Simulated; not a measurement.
# Simulated STM of 1 layer of PbS on Ag(100), part 2 of 2

What would an STM show on 1 layer of PbS on Ag(100) at several biases?

Plane-wave DFT, PBE-D3(BJ), built-in PAW (the session's first sound run).

So far, work function, upper face (eV): step 2 (relaxing the slab) 4.09.

## (3) Band densities for the images (continued)

Band density in the ca plane at fractional y = 0.000, with atoms of Ag and Pb within 0.2 Å of it.

Ten steps, logarithmic in the rise over the least value, from '0' (0.00 × 1e-2 Å⁻³) to '9' (3.09 × 1e-2 Å⁻³), each cell a mean:
```
43578566654347876676564677643100000000000000
54455566655424556666433576542100000000000000
54445565555544555555423555432100000000000000
54445554576554555443211333221000000000000000
54444555897554444332211112110000000000000000
54444555898544444332211111110000000000000000
44445555786554444433211222211000000000000000
54445555555544555554312444321000000000000000
54445566555433556665423566532100000000000000
53466566655336655676442577643100000000000000
43688566654358986676575777653100000000000000
```
Columns run along c (16.0 Å, from fractional 0.36 to 0.98 of the cell), rows up along a (4.2 Å). Atoms in or near the plane, at fractional coordinates: Ag at (0.41, 0.00), Ag at (0.49, 0.50), Ag at (0.56, 0.00), Pb at (0.67, 0.00).

Band density in the ca plane at fractional y = 0.000, with atoms of Ag and Pb within 0.2 Å of it.

Ten even steps from '0' (0.00 × 1e-2 Å⁻³) to '9' (8.52 × 1e-2 Å⁻³), each cell a mean:
```
00000026522110001363123211013310000000000000
11100011111110000111222110012210000000000000
11110001111100100111111000011000000000000000
11110000111122110011100000000000000000000000
14621000111167410000000000000000000000000000
15841000111179410000000000000000000000000000
12310000111144310000000000000000000000000000
11110000111111100111110000000000000000000000
11100001111110000111111100111100000000000000
01000013311110000231122210013210000000000000
00000038722110001595223211023310000000000000
```
Columns run along c (16.0 Å, from fractional 0.31 to 0.93 of the cell), rows up along a (4.2 Å). Atoms in or near the plane, at fractional coordinates: Ag at (0.33, 0.50), Ag at (0.41, 0.00), Ag at (0.49, 0.50), Ag at (0.56, 0.00), Pb at (0.67, 0.00).

Band density in the ca plane at fractional y = 0.000, with atoms of Ag and Pb within 0.2 Å of it.

Values in Å⁻³, 6 rows by 16 columns, each cell a mean:
```
0.02 0.07 0.03 0.01 0.02 0.06 0.03 0.03 0.03 0.03 0.00 0.00 0.00 0.00 0.00 0.00
0.01 0.02 0.02 0.02 0.02 0.02 0.02 0.01 0.02 0.01 0.00 0.00 0.00 0.00 0.00 0.00
0.01 0.01 0.02 0.10 0.02 0.01 0.01 0.01 0.01 0.00 0.00 0.00 0.00 0.00 0.00 0.00
0.01 0.01 0.02 0.07 0.02 0.01 0.01 0.01 0.01 0.00 0.00 0.00 0.00 0.00 0.00 0.00
0.01 0.02 0.02 0.02 0.02 0.03 0.02 0.02 0.02 0.01 0.00 0.00 0.00 0.00 0.00 0.00
0.02 0.11 0.03 0.01 0.03 0.10 0.04 0.03 0.02 0.03 0.00 0.00 0.00 0.00 0.00 0.00
```
Columns run along c (16.0 Å, from fractional 0.36 to 0.98 of the cell), rows up along a (4.2 Å). Atoms in or near the plane, at fractional coordinates: Ag at (0.41, 0.00), Ag at (0.49, 0.50), Ag at (0.56, 0.00), Pb at (0.67, 0.00).

By hand: a state at energy E under a flat barrier decays with κ = 0.512 √(barrier in eV) Å⁻¹. For the window at +0.2 V the mean barrier is 4.15 − (+0.10) = 4.05 eV, so κ = 1.03 Å⁻¹ for states at the zone centre; the fit gives 1.23 Å⁻¹. It is larger, as for states with momentum along the surface, which decay faster.

Over the biases and setpoints the corrugation runs from 0.24 to 1.1 Å.

## (4) Another functional: hamiltonian.xc = "lda"

This step: plane-wave DFT, LDA, built-in PAW; Tersoff-Hamann images, but for the change named below.

The geometry is kept and the functional is LDA; other changes against the main runs: but for the change named below files and no dispersion term, which doesn't act on the electrons.

Input file input.yaml:

```yaml
crystal:
  lattice:
    - [4.20021428, 0.0, 0.0]
    - [0.0, 4.20021428, 0.0]
    - [0.0, 0.0, 25.735]
  atoms:
    - { symbol: Ag, position: [0.0, 0.5, 0.330289489] }
    - { symbol: Ag, position: [0.5, 0.0, 0.330289489] }
    - { symbol: Ag, position: [0.0, 0.0, 0.4097532543] }
    - { symbol: Ag, position: [0.5, 0.5, 0.4097532543] }
    - { symbol: Ag, position: [0.0, 0.5, 0.4863224838] }
    - { symbol: Ag, position: [0.5, 0.0, 0.4863224838] }
    - { symbol: Ag, position: [0.0, 0.0, 0.5582679496] }
    - { symbol: Ag, position: [0.5, 0.5, 0.5691763709] }
    - { symbol: S, position: [0.5, 0.5, 0.6672101315] }
    - { symbol: Pb, position: [0.0, 0.0, 0.6676914574] }
kpoints:
  mp_grid: { grid: [14, 14, 1] }
hamiltonian:
  xc: lda
scf:
  occupations: { method: fermi_dirac, width: 0.05 }
  convergence: { dr2_threshold: 1.0e-09 }
  n_extra_bands: 22
efield:
  axis: 3
  dipole_correction: true
  ramp_position: 0.97
  ramp_width: 0.06
output:
  band_densities: [{ e_range: [-0.7, 0] }, { e_range: [0, 0.7] }]
  write_potential: true
  write_density: true
  volumetric_format: npy
```

Run with:

```sh
$ dft run input.yaml --threads 4 --pin off --max-ram 6144MiB --backend cpu --events-out ev --progress --plain --runs-dir out
```

Wall time 35 s (4 threads of Intel Xeon Platinum 8559C (Emerald Rapids), shared host); peak memory 2.4 GiB; 2.3 min of CPU time.

Numbers from this step:

* energy at zero smearing: -72134.9800 eV
* work function, upper face: 4.484 eV
* work function, lower face: 4.730 eV
* dipole along the normal: 0.02397 e·Å
* decay constant at -0.7 V: 1.313 Å⁻¹
* decay constant at +0.7 V: 1.162 Å⁻¹
* step between the vacuum levels: -0.2458 eV

Tip height over the top atom over a1 and a2. Constant current at the density 1.145e-04 e/Å^3, sample bias -0.7 V.

Ten even steps from '_' (2.68 Å) to '@' (3.32 Å), each cell a mean:
```
@@@@@@@@%%%%####**++==--..__________..--==++**####%%%%@@@@@@
@@@@@@@@%%%%##**++==--::....______....::--==++**##%%%%@@@@@@
@@@@%%%%%%####**++==--::....______....::--==++**####%%%%%%@@
%%%%%%####****++++==--::::..........::::--==++++****####%%%%
######******++++==----::::::......::::::----==++++******####
******++++++====------::::::::::::::::::------====++++++****
============--------------------------------------==========
------------::::::--------------------------::::::----------
..........::::::::----------======----------::::::::........
________......::::--------==========--------::::......______
__________....::::------==============------::::....________
________......::::------==============------::::......______
............::::::--------==========--------::::::..........
::::::::::::::::::--------------------------::::::::::::::::
==========------------------------------------------========
++++++++++======------::::::::::::::::::------======++++++++
####******++++====----::::::::::::::::::----====++++******##
%%%%######****++====--::::..........::::--====++****######%%
%%%%%%%%%%##****++==--::::....__....::::--==++****##%%%%%%%%
@@@@@@@@%%%%##**++==--::....______....::--==++**##%%%%@@@@@@
@@@@@@@@%%%%####**++==::..__________..::==++**####%%%%@@@@@@
@@@@@@@@@@%%####**++==--..__________..--==++**####%%@@@@@@@@
```
Columns: a1 from 0 to 0.967; rows upwards: a2 from 0 to 0.967.

Tip height over the top atom over a1 and a2. Constant current at the density 1.606e-04 e/Å^3, sample bias +0.7 V.

Ten even steps from '_' (2.37 Å) to '@' (3.39 Å), each cell a mean:
```
@@@@@@@@@@@@%%%%####**++++==------==++++**####%%%%@@@@@@@@@@
@@@@@@@@@@%%%%%%##****++====------====++****##%%%%%%@@@@@@@@
@@@@@@@@%%%%%%####**++++==----------==++++**####%%%%%%@@@@@@
@@%%%%%%%%%%####****++==----::::::----==++****####%%%%%%%%%%
%%%%%%%%######****++====--::::::::::--====++****######%%%%%%
##########****++++====--::::......::::--====++++****########
**********++++++==----::......__......::----==++++++********
**++++++++++====--::::....__________....::::--====++++++++++
++==========----::::....______________....::::----==========
======------::::....______________________....::::------====
----------::::::....______________________....::::::--------
====--------::::....______________________....::::--------==
==========----::::....__________________....::::----========
++++++++++====----::::....__________....::::----====++++++++
**********++++====--::::....______....::::--====++++********
########******++++==----::..........::----==++++******######
%%%%%%######****++++==----::::::::::----==++++****######%%%%
%%%%%%%%%%######**++++==----::::::----==++++**######%%%%%%%%
@@@@@@@@%%%%%%####**++++==----------==++++**####%%%%%%@@@@@@
@@@@@@@@@@%%%%####****++====------====++****####%%%%@@@@@@@@
@@@@@@@@@@@@%%%%####**++====------====++**####%%%%@@@@@@@@@@
@@@@@@@@@@@@%%%%####**++++====--====++++**####%%%%@@@@@@@@@@
```
Columns: a1 from 0 to 0.967; rows upwards: a2 from 0 to 0.967.

The work function comes to 4.48 eV, +0.34 eV from the first level.

## (5) Another functional: hamiltonian.xc = "r2scan"

This step: plane-wave DFT, r2SCAN, built-in PAW; Tersoff-Hamann images, but for the change named below.

The geometry is kept and the functional is r2SCAN; other changes against the main runs: but for the change named below files, cutoff 420 → 500 and no dispersion term, which doesn't act on the electrons.

Edit input.yaml of step 4 so:

```diff
@@ -19,3 +19,3 @@
 hamiltonian:
-  xc: lda
+  xc: r2scan
 scf:
```

Run time: 82 s. Hardware: 4 threads; peak memory 3.5 GiB; 5.3 min of CPU time.

This step gave:

```yaml
energy_at_zero_smearing: -73657.3298 eV
work_function_upper_face: 4.243 eV
dipole_along_the_normal: 9.93e-4 e·Å
decay_constant_at_minus_0p7_v: 1.318 Å⁻¹
decay_constant_at_plus_0p7_v: 1.154 Å⁻¹
```

Tip height over the top atom over a1 and a2. Constant current at the density 1.052e-04 e/Å^3, sample bias -0.7 V.

Values in Å, 16 rows by 16 columns:
```
3.34 3.33 3.29 3.22 3.12 3.00 2.85 2.71 2.65 2.71 2.85 3.00 3.12 3.22 3.29 3.33
3.30 3.29 3.25 3.18 3.09 2.97 2.84 2.72 2.67 2.72 2.84 2.97 3.09 3.18 3.25 3.29
3.23 3.22 3.18 3.12 3.03 2.92 2.82 2.74 2.72 2.74 2.82 2.92 3.03 3.12 3.18 3.22
3.14 3.12 3.09 3.03 2.96 2.88 2.82 2.78 2.77 2.78 2.82 2.88 2.96 3.03 3.09 3.12
3.01 3.00 2.97 2.92 2.88 2.85 2.83 2.83 2.83 2.83 2.83 2.85 2.88 2.92 2.97 3.00
2.86 2.85 2.84 2.82 2.82 2.83 2.85 2.87 2.88 2.87 2.85 2.83 2.82 2.82 2.84 2.85
2.71 2.71 2.72 2.74 2.78 2.83 2.87 2.90 2.90 2.90 2.87 2.83 2.78 2.74 2.72 2.71
2.65 2.65 2.67 2.72 2.77 2.83 2.88 2.90 2.92 2.90 2.88 2.83 2.77 2.72 2.67 2.65
2.71 2.71 2.72 2.74 2.78 2.83 2.87 2.90 2.90 2.90 2.87 2.83 2.78 2.74 2.72 2.71
2.86 2.85 2.84 2.82 2.82 2.83 2.85 2.87 2.88 2.87 2.85 2.83 2.82 2.82 2.84 2.85
3.01 3.00 2.97 2.92 2.88 2.85 2.83 2.83 2.83 2.83 2.83 2.85 2.88 2.92 2.97 3.00
3.14 3.12 3.09 3.03 2.96 2.88 2.82 2.78 2.77 2.78 2.82 2.88 2.96 3.03 3.09 3.12
3.23 3.22 3.18 3.12 3.03 2.92 2.82 2.74 2.72 2.74 2.82 2.92 3.03 3.12 3.18 3.22
3.30 3.29 3.25 3.18 3.09 2.97 2.84 2.72 2.67 2.72 2.84 2.97 3.09 3.18 3.25 3.29
3.34 3.33 3.29 3.22 3.12 3.00 2.85 2.71 2.65 2.71 2.85 3.00 3.12 3.22 3.29 3.33
3.35 3.34 3.30 3.23 3.14 3.01 2.86 2.71 2.65 2.71 2.86 3.01 3.14 3.23 3.30 3.34
```
Columns: a1 from 0 to 0.938; rows upwards: a2 from 0 to 0.938.

Tip height over the top atom over a1 and a2. Constant current at the density 1.488e-04 e/Å^3, sample bias +0.7 V.

Values in Å, 16 rows by 16 columns:
```
3.39 3.38 3.34 3.28 3.19 3.06 2.92 2.79 2.72 2.79 2.92 3.06 3.19 3.28 3.34 3.38
3.35 3.34 3.30 3.24 3.14 3.02 2.87 2.73 2.67 2.73 2.87 3.02 3.14 3.24 3.30 3.34
3.29 3.28 3.24 3.17 3.07 2.94 2.79 2.65 2.58 2.65 2.79 2.94 3.07 3.17 3.24 3.28
3.20 3.19 3.14 3.07 2.97 2.83 2.68 2.53 2.46 2.53 2.68 2.83 2.97 3.07 3.14 3.19
3.08 3.06 3.02 2.94 2.83 2.69 2.54 2.40 2.35 2.40 2.54 2.69 2.83 2.94 3.02 3.06
2.94 2.92 2.87 2.79 2.68 2.54 2.40 2.32 2.29 2.32 2.40 2.54 2.68 2.79 2.87 2.92
2.80 2.79 2.73 2.65 2.53 2.40 2.32 2.28 2.27 2.28 2.32 2.40 2.53 2.65 2.73 2.79
2.74 2.72 2.67 2.58 2.46 2.35 2.29 2.27 2.26 2.27 2.29 2.35 2.46 2.58 2.67 2.72
2.80 2.79 2.73 2.65 2.53 2.40 2.32 2.28 2.27 2.28 2.32 2.40 2.53 2.65 2.73 2.79
2.94 2.92 2.87 2.79 2.68 2.54 2.40 2.32 2.29 2.32 2.40 2.54 2.68 2.79 2.87 2.92
3.08 3.06 3.02 2.94 2.83 2.69 2.54 2.40 2.35 2.40 2.54 2.69 2.83 2.94 3.02 3.06
3.20 3.19 3.14 3.07 2.97 2.83 2.68 2.53 2.46 2.53 2.68 2.83 2.97 3.07 3.14 3.19
3.29 3.28 3.24 3.17 3.07 2.94 2.79 2.65 2.58 2.65 2.79 2.94 3.07 3.17 3.24 3.28
3.35 3.34 3.30 3.24 3.14 3.02 2.87 2.73 2.67 2.73 2.87 3.02 3.14 3.24 3.30 3.34
3.39 3.38 3.34 3.28 3.19 3.06 2.92 2.79 2.72 2.79 2.92 3.06 3.19 3.28 3.34 3.38
3.41 3.39 3.35 3.29 3.20 3.08 2.94 2.80 2.74 2.80 2.94 3.08 3.20 3.29 3.35 3.39
```
Columns: a1 from 0 to 0.938; rows upwards: a2 from 0 to 0.938.

The work function comes to 4.24 eV, +0.10 eV from the first level.

## (6) The same run with other settings

This step: plane-wave DFT, PBE-D3(BJ), built-in PAW; Tersoff-Hamann images.

A run with a changed input: it repeats the earlier run that gave the images with kpoints.mp_grid.grid from [14, 14, 1] to [4, 4, 1]; its output block differs too.

Edit input.yaml of step 5 so:

```diff
@@ -17,5 +17,6 @@
 kpoints:
-  mp_grid: { grid: [14, 14, 1] }
+  mp_grid: { grid: [4, 4, 1] }
 hamiltonian:
-  xc: r2scan
+  xc: pbe
+  dispersion: d3bj
 scf:
```

Run time: 5.5 s. Hardware: 4 threads; peak memory 1.3 GiB; 21 s of CPU time.

```csv
quantity,this run,earlier run,difference
"work function, upper face (eV)",4.184,4.146,0.038
"work function, lower face (eV)",4.335,4.308,0.028
dipole along the normal (e·Å),0.01473,0.01579,-0.0011
decay constant at -0.7 V (Å⁻¹),1.262,1.271,-0.0091
"corrugation at -0.7 V, setpoint from 3 Å (Å)",0.7109,0.6920,0.019
decay constant at +0.7 V (Å⁻¹),1.070,1.108,-0.038
"corrugation at +0.7 V, setpoint from 3 Å (Å)",1.489,1.105,0.38
```

What moves beyond 0.01 in its unit (for the dipole 0.5 % and 5e-5 e·Å, for corrugations under 0.1 Å a tenth of their size): corrugation at +0.7 V, setpoint from 3 Å (+0.384 Å), dipole along the normal (-0.00106 e·Å), work function, upper face (+0.0384 eV), decay constant at +0.7 V (-0.0376 Å⁻¹) and work function, lower face (+0.0276 eV), among others.

The change shows in the results, which are not taken further.

## (7) Varying the input

This step: plane-wave DFT, PBE-D3(BJ), built-in PAW; Tersoff-Hamann images, but for the change named below.

Another changed input: it repeats the earlier run that gave the images with kpoints.mp_grid.grid from [14, 14, 1] to [7, 7, 1] and hamiltonian.xc from pbe to revpbe; its output block differs too.

Edit input.yaml of step 6 so:

```diff
@@ -17,5 +17,5 @@
 kpoints:
-  mp_grid: { grid: [4, 4, 1] }
+  mp_grid: { grid: [7, 7, 1] }
 hamiltonian:
-  xc: pbe
+  xc: revpbe
   dispersion: d3bj
```

Run time: 10 s. Hardware: 4 threads; peak memory 1.5 GiB; 39 s of CPU time.

```
                                    quantity  this run  earlier run  difference
              work function, upper face (eV)     3.955        4.146       -0.19
              work function, lower face (eV)     4.116        4.308       -0.19
               dipole along the normal (e·Å)   0.01566      0.01579     -1.2e-4
              decay constant at -0.7 V (Å⁻¹)     1.256        1.271      -0.015
corrugation at -0.7 V, setpoint from 3 Å (Å)    0.6405       0.6920      -0.052
              decay constant at +0.7 V (Å⁻¹)     1.068        1.108      -0.041
corrugation at +0.7 V, setpoint from 3 Å (Å)     1.185        1.105       0.080
```

What moves beyond 0.01 in its unit (for the dipole 0.5 % and 5e-5 e·Å, for corrugations under 0.1 Å a tenth of their size): work function, lower face (-0.192 eV), work function, upper face (-0.19 eV), corrugation at +0.7 V, setpoint from 3 Å (+0.0804 Å), corrugation at -0.7 V, setpoint from 3 Å (-0.0516 Å) and decay constant at +0.7 V (-0.0405 Å⁻¹), among others.

The change shows in the results, which are not taken further.

## (8) Results

* work function: 4.15 eV
* filled states, sample bias -0.2 V, setpoint the mean density at 3 Å: corrugation 0.71 Å, highest over Pb
* filled states, sample bias -0.2 V, setpoint the mean density at 4.5 Å: corrugation 0.47 Å, highest over Pb
* filled states, sample bias -0.7 V, setpoint the mean density at 3 Å: corrugation 0.69 Å, highest over Pb
* filled states, sample bias -0.7 V, setpoint the mean density at 4.5 Å: corrugation 0.42 Å, highest over Pb
* filled states, sample bias -1.5 V, setpoint the mean density at 3 Å: corrugation 0.52 Å, highest over Pb
* filled states, sample bias -1.5 V, setpoint the mean density at 4.5 Å: corrugation 0.24 Å, highest over Pb
* empty states, sample bias +0.2 V, setpoint the mean density at 3 Å: corrugation 0.80 Å, highest over Pb
* empty states, sample bias +0.2 V, setpoint the mean density at 4.5 Å: corrugation 0.62 Å, highest over Pb
* empty states, sample bias +0.7 V, setpoint the mean density at 3 Å: corrugation 1.1 Å, highest over Pb
* empty states, sample bias +0.7 V, setpoint the mean density at 4.5 Å: corrugation 0.66 Å, highest over Pb
* empty states, sample bias +1.5 V, setpoint the mean density at 3 Å: corrugation 1.1 Å, highest over Pb
* empty states, sample bias +1.5 V, setpoint the mean density at 4.5 Å: corrugation 0.77 Å, highest over Pb

What this shows: The bright spots lie over Pb in the filled states and over Pb in the empty states, with corrugations from 0.24 to 1.1 Å. Between 3 and 5 Å the density falls as exp(−2κz) with κ from 1.07 to 1.27 Å⁻¹, so the current drops by a factor of 8.6 to 13 per ångström. The Tersoff-Hamann model takes an s-wave tip and leaves out forces between tip and sample. The metal is strained in the plane to fit the layer, and one registry was run. Spin-orbit coupling is left out, which matters for the bands of elements this heavy.

[Logs are printed without paths, hosts, clocks, repeated set-up lines and the standing remarks that a program may print on its own settings, such as how far it seeks lower states.]

[Hosts, paths, dates, database ids (printed as entryN), source tags and the programs' standing remarks are cut or masked in the printed files.]
